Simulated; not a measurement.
# ZrGeTe3 (built on the sites of a database entry of ZrPbO3): following an unstable mode, part 2 of 3

Aim: this structure of ZrGeTe3 (built on the sites of a database entry of ZrPbO3) is to be tested for unstable modes, and one is followed downhill.

DFT PBEsol, scalar-relativistic, plane waves, PAW.

So far, highest frequency on the path or at a solved wavevector (cm⁻¹): step 2 (the dispersion) 222. Also lowest frequency on the path (cm⁻¹): step 2 -122.

The structure was built from a prototype and need not be the compound's stable phase.

**6. Relaxation from the frozen mode**

Starting from the lowest point found, all atoms and the cell are let go, so that strain and other modes of the same symmetry can join in.

input.yaml

```yaml
crystal:
  lattice:
    - [5.4945053089, 0.0, 0.0]
    - [0.0, 5.4945053089, 0.0]
    - [0.0, 0.0, 5.4945053089]
  atoms:
    - { symbol: Zr, position: [0.0, 0.0067518397, 0.0067518397] }
    - { symbol: Ge, position: [0.5, 0.5772160631, 0.5772160631] }
    - { symbol: Te, position: [0.5, -0.0232450674, -0.0232450674] }
    - { symbol: Te, position: [0.0, -0.0232450674, 0.4977117728] }
    - { symbol: Te, position: [0.0, 0.4977117728, -0.0232450674] }
kpoints:
  mp_grid: { grid: [6, 6, 6] }
hamiltonian:
  xc: pbesol
scf:
  occupations: { method: methfessel_paxton, width: 0.15 }
output:
  forces: true
  stress: true
  eigenvalues: true
  write_density: true
  write_potential: true
  elf: true
  volumetric_format: npy
relax:
  adjacent_minimum: "off"
  f_tol: 0.002
  max_steps: 120
  cell: { stress_tol: 0.03 }
```

Launch:

```sh
$ dft run input.yaml --threads 8 --pin off --max-ram 14336MiB --backend cpu --events-out ev --progress --plain --runs-dir out
```

Numbers of over 12 decimals in the logs are rounded to 6 here.

Output:

```text
[...]
Crystal: 5 atoms, lattice volume = 165.877 Å³
Basis set: ecut = 420 eV, 3239 PW (Γ), exchange–correlation on 80×80×80 points (8 copies of the dense FFT grid, shifted against one another)
Bands: 45, of which v1, the nominal top of the filled ones, is band 37 counted from 1 (36 counted from 0)
Symmetry: 4 space group operations
[...]
k-points: 52 of 216 (time reversal used)
[...]
SCF iter   1: F=—  HF=-29086.633815 eV  |F-HF|=—  |Δ(HF+E_count)|=         —  Δρ=2.89e-3  dr2=1.59e-2  ethr=1.77e-3  ⟨swp⟩=7.2  Hψ=9632  notcnv=0
[...]
SCF iter   7: F=-29086.630536 eV  HF=-29086.630536 eV  |F-HF|=7.12e-9  |Δ(HF+E_count)|=   5.74e-8  S|Δr|=    0.00e0  Δρ=3.41e-6  dr2=2.93e-8  ethr=1.35e-10  ⟨swp⟩=14.2  Hψ=17405  notcnv=0
SCF 1 converged in 7 iterations: F = -29086.630536 eV  dr2 = 2.93e-8
[...]
relax step   1: F+E_penalty+E_count = -29086.63053573 eV  Δ(F+E_penalty+E_count) = +0.000e0 eV  max|allowed force component| = 1.207e0 eV/Å  Δτ_max = 0.0000 Å  P = +0.610 GPa  Ω = 165.877 Å³  (7 SCF iters, dr2 threshold 1.00e-7 eV, accepted)
Crystal: 5 atoms, lattice volume = 169.604 Å³
Basis set: ecut = 420 eV, 3287 PW (Γ), exchange–correlation on 80×80×80 points (8 copies of the dense FFT grid, shifted against one another)
[...]
SCF iter   6: F=-29087.110878 eV  HF=-29087.110878 eV  |F-HF|=6.87e-8  |Δ(HF+E_count)|=   1.05e-6  S|Δr|=    0.00e0  Δρ=1.78e-5  dr2=4.72e-7  ethr=6.76e-10  ⟨swp⟩=12.5  Hψ=18821  notcnv=0
SCF 2 converged in 6 iterations: F = -29087.110878 eV  dr2 = 4.72e-7
relax step   2: F+E_penalty+E_count = -29087.11087841 eV  Δ(F+E_penalty+E_count) = -4.803e-1 eV  max|allowed force component| = 1.051e0 eV/Å  Δτ_max = 0.1947 Å  P = +0.141 GPa  Ω = 169.604 Å³  energy of the carried Pulay correction = -5.329e-4 eV  (6 SCF iters, dr2 threshold 5.00e-7 eV, accepted)
Crystal: 5 atoms, lattice volume = 170.347 Å³
Basis set: ecut = 420 eV, 3327 PW (Γ), exchange–correlation on 80×80×80 points (8 copies of the dense FFT grid, shifted against one another)
[...]
SCF iter   8: F=-29087.370085 eV  HF=-29087.370085 eV  |F-HF|=2.50e-7  |Δ(HF+E_count)|=   6.11e-7  S|Δr|=    0.00e0  Δρ=8.27e-6  dr2=3.06e-7  ethr=6.76e-10  ⟨swp⟩=14.3  Hψ=18175  notcnv=0
SCF 3 converged in 8 iterations: F = -29087.370085 eV  dr2 = 3.06e-7
relax step   3: F+E_penalty+E_count = -29087.37008519 eV  Δ(F+E_penalty+E_count) = -2.592e-1 eV  max|allowed force component| = 3.708e-1 eV/Å  Δτ_max = 0.1968 Å  P = +1.321 GPa  Ω = 170.347 Å³  energy of the carried Pulay correction = -6.378e-4 eV  (8 SCF iters, dr2 threshold 5.00e-7 eV, accepted)
[... from here on, the SCF cycles and remarks between the steps are left out ...]
relax step   4: F+E_penalty+E_count = -29087.62060319 eV  Δ(F+E_penalty+E_count) = -2.505e-1 eV  max|allowed force component| = 3.714e-1 eV/Å  Δτ_max = 0.1939 Å  P = +0.108 GPa  Ω = 175.409 Å³  energy of the carried Pulay correction = -1.340e-3 eV  (9 SCF iters, dr2 threshold 5.00e-7 eV, accepted)
relax step   5: F+E_penalty+E_count = -29087.76198579 eV  Δ(F+E_penalty+E_count) = -1.414e-1 eV  max|allowed force component| = 2.863e-1 eV/Å  Δτ_max = 0.1912 Å  P = -0.320 GPa  Ω = 176.431 Å³  energy of the carried Pulay correction = -1.479e-3 eV  (8 SCF iters, dr2 threshold 5.00e-7 eV, accepted)
relax step   6: F+E_penalty+E_count = -29087.78456212 eV  Δ(F+E_penalty+E_count) = -2.258e-2 eV  max|allowed force component| = 9.292e-2 eV/Å  Δτ_max = 0.1950 Å  P = -0.312 GPa  Ω = 174.179 Å³  energy of the carried Pulay correction = -1.171e-3 eV  (7 SCF iters, dr2 threshold 5.00e-7 eV, accepted)
relax step   7: F+E_penalty+E_count = -29087.79994984 eV  Δ(F+E_penalty+E_count) = -1.539e-2 eV  max|allowed force component| = 4.452e-2 eV/Å  Δτ_max = 0.1097 Å  P = +0.304 GPa  Ω = 171.846 Å³  energy of the carried Pulay correction = -8.479e-4 eV  (9 SCF iters, dr2 threshold 5.00e-7 eV, accepted)
relax step   8: F+E_penalty+E_count = -29087.80313194 eV  Δ(F+E_penalty+E_count) = -3.182e-3 eV  max|allowed force component| = 1.456e-2 eV/Å  Δτ_max = 0.0374 Å  P = -0.049 GPa  Ω = 173.225 Å³  energy of the carried Pulay correction = -1.040e-3 eV  (6 SCF iters, dr2 threshold 5.00e-7 eV, accepted)
relax step   9: F+E_penalty+E_count = -29087.80336800 eV  Δ(F+E_penalty+E_count) = -2.361e-4 eV  max|allowed force component| = 4.889e-3 eV/Å  Δτ_max = 0.0070 Å  P = +0.018 GPa  Ω = 173.055 Å³  energy of the carried Pulay correction = -1.016e-3 eV  (7 SCF iters, dr2 threshold 2.99e-8 eV, accepted)
relax step  10: F+E_penalty+E_count = -29087.80337613 eV  Δ(F+E_penalty+E_count) = -8.129e-6 eV  max|allowed force component| = 1.501e-3 eV/Å  Δτ_max = 0.0006 Å  P = -0.002 GPa  Ω = 173.087 Å³  energy of the carried Pulay correction = -1.020e-3 eV  (5 SCF iters, dr2 threshold 5.72e-9 eV, accepted)
[...]
SCF iter   9: F=-29087.804438 eV  HF=-29087.804438 eV  |F-HF|=1.46e-11  |Δ(HF+E_count)|=  6.55e-11  S|Δr|=    0.00e0  Δρ=3.14e-8  dr2=3.14e-12  ethr=1.00e-12  ⟨swp⟩=6.0  Hψ=9556  notcnv=0
SCF 11 converged in 9 iterations: F = -29087.804438 eV  dr2 = 3.14e-12
relax step  11: F+E_penalty+E_count = -29087.80443751 eV  Δ(F+E_penalty+E_count) = -1.061e-3 eV  max|allowed force component| = 1.588e-3 eV/Å  Δτ_max = 0.0000 Å  P = -0.002 GPa  Ω = 173.087 Å³  stress off target by 1.80e-2 GPa  SCF on the basis re-selected at this cell (its energy is not comparable with the rows above)  (9 SCF iters)
basis re-selected at this cell: Δ(F+E_penalty+E_count) = -1.061e-3 eV, ΔP = -0.001 GPa vs the last step (what re-selecting the basis moved, of the pressure what is left beyond the Pulay correction that the steps carried, after the strain that the cell walked since its last selection, with what the two solves' SCF thresholds leave and, on support functions, any second-order correction that the steps lacked; it is no m [...]
SCF converged after 9 iterations
[...]
Free energy (F): -29087.804438 eV
[...]
Internal energy: -29087.807139 eV  (E = F + TS)
E sigma→0 (E₀):  -29087.805113 eV
Entropy (-TS):   0.002701 eV (0.540 meV/atom)
Fermi energy:    7.266007 eV
[...]
--- Forces (eV/Å), atoms counted from 1 ---
  atom   1  Zr    -0.00000000     0.00046036     0.00046036
  atom   2  Ge    -0.00000000     0.00158813     0.00158813
  atom   3  Te     0.00000000    -0.00138733    -0.00138733
  atom   4  Te     0.00000000    -0.00020043    -0.00046082
  atom   5  Te    -0.00000000    -0.00046082    -0.00020043
  max |Σ_I F_I| component: 1.00e-7 eV/Å
--- Stress (GPa, compression-positive) ---
       -0.017954      -0.000000       0.000000
        0.000000       0.005725      -0.002289
        0.000000      -0.002289       0.005725
  P = ⅓ Tr σ = -0.0022 GPa (-0.022 kbar)
--- Band table (eV; the first three rows and the last of 52) ---
  k-point 0: bands = [... 33 lower, 5.9155, 5.9224, 6.1212, 6.7320, 7.1833, 7.9332, 8.0737, 8.0923, ... 4 higher]
  k-point 1: bands = [... 33 lower, 5.8287, 6.0604, 6.1280, 6.5662, 7.1840, 7.7526, 8.1649, 8.2670, ... 4 higher]
  k-point 2: bands = [... 33 lower, 5.6164, 5.8172, 6.2056, 6.5266, 7.1884, 7.7962, 8.5919, 8.7207, ... 4 higher]
  k-point 51: bands = [... 33 lower, 4.2339, 6.5883, 7.1299, 7.7139, 8.3552, 8.6003, 8.9631, 9.1051, ... 4 higher]
--- Relaxed structure (10 steps of the walk, 10 accepted, 1 SCFs on fresh bases) ---
  F+E_penalty+E_count = -29087.80443751 eV   max|allowed force component| = 1.588e-3 eV/Å   (the final SCF, on the basis selected at the relaxed cell)
  cell:  # Å, volume = 173.0873 Å³
    - [5.413763, 0, 0]
    - [0, 5.654358, 0.00721113]
    - [0, 0.00721113, 5.654358]
  atoms:
    - { symbol: Zr, position: [0, -0.036811, -0.036811] }
    - { symbol: Ge, position: [0.5, 0.684402, 0.684402] }
    - { symbol: Te, position: [0.5, 0.025146, 0.025146] }
    - { symbol: Te, position: [0, -0.100754, 0.463207] }
    - { symbol: Te, position: [0, 0.463207, -0.100754] }
```

Wall time 68 s (8 threads of Arm Neoverse V2, shared host); peak memory 0.83 GiB; 8.7 min of CPU time.

The steps of the relaxation:

```csv
step,energy less that of the first step (eV),largest force component (eV/Å),pressure (GPa),volume (Å³)
1,0.0000,1.2075,0.61,165.88
2,-0.4803,1.0513,0.14,169.60
3,-0.7395,0.3708,1.32,170.35
4,-0.9901,0.3714,0.11,175.41
5,-1.1315,0.2863,-0.32,176.43
6,-1.1540,0.0929,-0.31,174.18
7,-1.1694,0.0445,0.30,171.85
8,-1.1726,0.0146,-0.05,173.23
9,-1.1728,0.0049,0.02,173.06
10,-1.1728,0.0015,0.00,173.09
11*,-1.1739,0.0016,0.00,173.09
```

Relaxation steps marked * repeat the geometry before them on a plane-wave basis chosen anew for their cell, so energy and pressure can jump there.

The run keeps the 4 symmetry operations that it works with, so distortions that break them were not tested.

```
conventional cell, symmetrised  before  after  change
                         a (Å)   5.495  5.414  -1.5 %
                         b (Å)   7.770  7.986  +2.8 %
                         c (Å)   7.770  8.007  +3.0 %
              volume (Å³/atom)   33.18  34.62  +4.3 %
```

The atoms that moved most (Å, as changes of fractional coordinates times the final cell):

```
atom     dx      dy      dz  length
 Ge2  0.000   0.607   0.607   0.858
 Te4  0.000  -0.439  -0.196   0.480
 Te5  0.000  -0.196  -0.439   0.480
 Te3  0.000   0.274   0.274   0.387
 Zr1  0.000  -0.247  -0.247   0.349
```

Final coordinates:

```cif
data_structure
_symmetry_space_group_name_H-M 'P 1'
_symmetry_Int_Tables_number 1
_cell_length_a 5.4138
_cell_length_b 5.6544
_cell_length_c 5.6544
_cell_angle_alpha 89.854
_cell_angle_beta 90.000
_cell_angle_gamma 90.000
_cell_volume 173.09
loop_
_atom_site_label
_atom_site_type_symbol
_atom_site_fract_x
_atom_site_fract_y
_atom_site_fract_z
_atom_site_occupancy
Zr1 Zr 0.00000 0.96319 0.96319 1
Ge2 Ge 0.50000 0.68440 0.68440 1
Te3 Te 0.50000 0.02515 0.02515 1
Te4 Te 0.00000 0.89925 0.46321 1
Te5 Te 0.00000 0.46321 0.89925 1
```

This step gave:

* pressure: -0.002168 GPa
* volume per atom: 34.62 Å³

Valence density in the bc plane at fractional x = 0.000, with atoms of Zr and Te within 0.2 Å of it. It is the smooth field of the valence electrons, not physical close to the nuclei.

Ten steps, logarithmic in the rise over the least value, from '_' (0 e/Å³) to '@' (15 e/Å³), each cell a mean:
```
##**--::--==%%@@%%**--::--++##**
**++--::--++%%@@@@**--::::==**##
++--::..::==##%%%%++--::..::==++
::......::--==++++--::......::--
::..........::::::::......::::::
::::..______............::------
==::..______________..::--++****
++--..______________..::++%%@@%%
**--..______________..::++%%@@@@
++--..______________..::==##%%%%
--::..________________..--==++==
::....________________..::::----
::....________________......::::
--::......................::----
++==::....::------::::....--++**
##++--::::--++**++==::::::++**##
```
Columns run along b (5.7 Å), rows up along c (5.7 Å). Atoms in or near the plane, at fractional coordinates: Zr at (0.96, 0.96), Te at (0.90, 0.46), Te at (0.46, 0.90).

ELF in the bc plane at fractional x = 0.000, with atoms of Zr and Te within 0.2 Å of it. It is the smooth field of the valence electrons, not physical close to the nuclei.

Ten even steps from '0' (0.01) to '9' (0.77), each cell a mean:
```
5954861004763881
9835851003763698
8425863115762268
3115886556642233
5423698876434666
8852268863246777
6873124321366534
4785100002675100
4796100003885100
5896200004886311
7985100002698656
8863112111268888
4332356653235554
4213689987521235
9623898778841489
8944875446853895
```
Columns run along b (5.7 Å), rows up along c (5.7 Å). Atoms in or near the plane, at fractional coordinates: Zr at (0.96, 0.96), Te at (0.90, 0.46), Te at (0.46, 0.90).

Electrostatic potential energy in the bc plane at fractional x = 0.000, with atoms of Zr and Te within 0.2 Å of it. With pseudopotentials it is smooth inside the atoms' cores, unlike the true potential.

Ten even steps from '0' (-52 eV) to '9' (50 eV), each cell a mean:
```
0145447984454200
0245448995455300
2455546874455432
4555544444555554
5556555455555555
5566665555655444
4556666666554454
4456666666554798
5456666666544899
4456666666554687
4556666666654444
5566666666655544
5556666666665555
4555655555655544
1355554445555421
0145544544554200
```
Columns run along b (5.7 Å; values clipped at the 3rd and 97th percentile), rows up along c (5.7 Å). Atoms in or near the plane, at fractional coordinates: Zr at (0.96, 0.96), Te at (0.90, 0.46), Te at (0.46, 0.90).

The distorted start has space group Amm2; the relaxation ends in Amm2.

**7. The new phase in its own primitive cell**

The relaxed structure is symmetrised, reduced to its primitive cell and relaxed tightly, as its phonons need.

input.yaml

```yaml
crystal:
  lattice:
    - [5.413762806, 0.0, 0.0]
    - [0.0, 3.9931360686, 4.0033341411]
    - [0.0, -3.9931360686, 4.0033341411]
  atoms:
    - { symbol: Zr, position: [0.0, 0.9631890136, 0.9631890136] }
    - { symbol: Ge, position: [0.5, 0.6844016558, 0.6844016558] }
    - { symbol: Te, position: [0.5, 0.0251457685, 0.0251457685] }
    - { symbol: Te, position: [0.0, 0.8992456223, 0.4632074805] }
    - { symbol: Te, position: [0.0, 0.4632074805, 0.8992456223] }
kpoints:
  mp_grid: { grid: [6, 6, 6] }
hamiltonian:
  xc: pbesol
scf:
  occupations: { method: methfessel_paxton, width: 0.15 }
output:
  forces: true
  stress: true
  eigenvalues: true
relax:
  adjacent_minimum: "off"
  f_tol: 0.001
  max_steps: 60
  cell: { stress_tol: 0.01 }
```

Output:

```text
[...]
Crystal: 5 atoms, lattice volume = 173.087 Å³
Basis set: ecut = 420 eV, 3343 PW (Γ), exchange–correlation on 80×80×80 points (8 copies of the dense FFT grid, shifted against one another)
Bands: 45, of which v1, the nominal top of the filled ones, is band 37 counted from 1 (36 counted from 0)
Symmetry: 4 space group operations
[...]
k-points: 52 of 216 (time reversal used)
[...]
cell:  # Å, volume = 173.0938 Å³
    - [5.412935, 0, 0]
    - [0, 3.993533, 4.003699]
    - [0, -3.993533, 4.003699]
  atoms:
    - { symbol: Zr, position: [0, 0.963173, 0.963173] }
    - { symbol: Ge, position: [0.5, 0.684450, 0.684450] }
    - { symbol: Te, position: [0.5, 0.025134, 0.025134] }
    - { symbol: Te, position: [0, 0.899237, 0.463196] }
    - { symbol: Te, position: [0, 0.463196, 0.899237] }
[key lines of the parts left out:]
SCF converged after 10 iterations
Free energy (F): -29087.804441 eV
Fermi energy:    7.265162 eV
P = ⅓ Tr σ = 0.0001 GPa (0.001 kbar)
```

The job ended after 24 s (8 threads; peak memory 0.83 GiB).

Little changed from the start: no atom moved by 0.005 Å and no cell edge by 0.1 %.

Numbers from this step:

```yaml
pressure: 6.72e-5 GPa
```

The largest force component left is 0.28 meV/Å and the pressure is 0.000 GPa, within the tolerances set. The cell now holds 34.62 Å³/atom.

[end of part 2 of 3]

[Logs are printed without paths, hosts, clocks, repeated set-up lines and the standing remarks that a program may print on its own settings, such as how far it seeks lower states.]

[Hosts, paths, dates, database ids (printed as entryN), source tags and the programs' standing remarks are cut or masked in the printed files.]
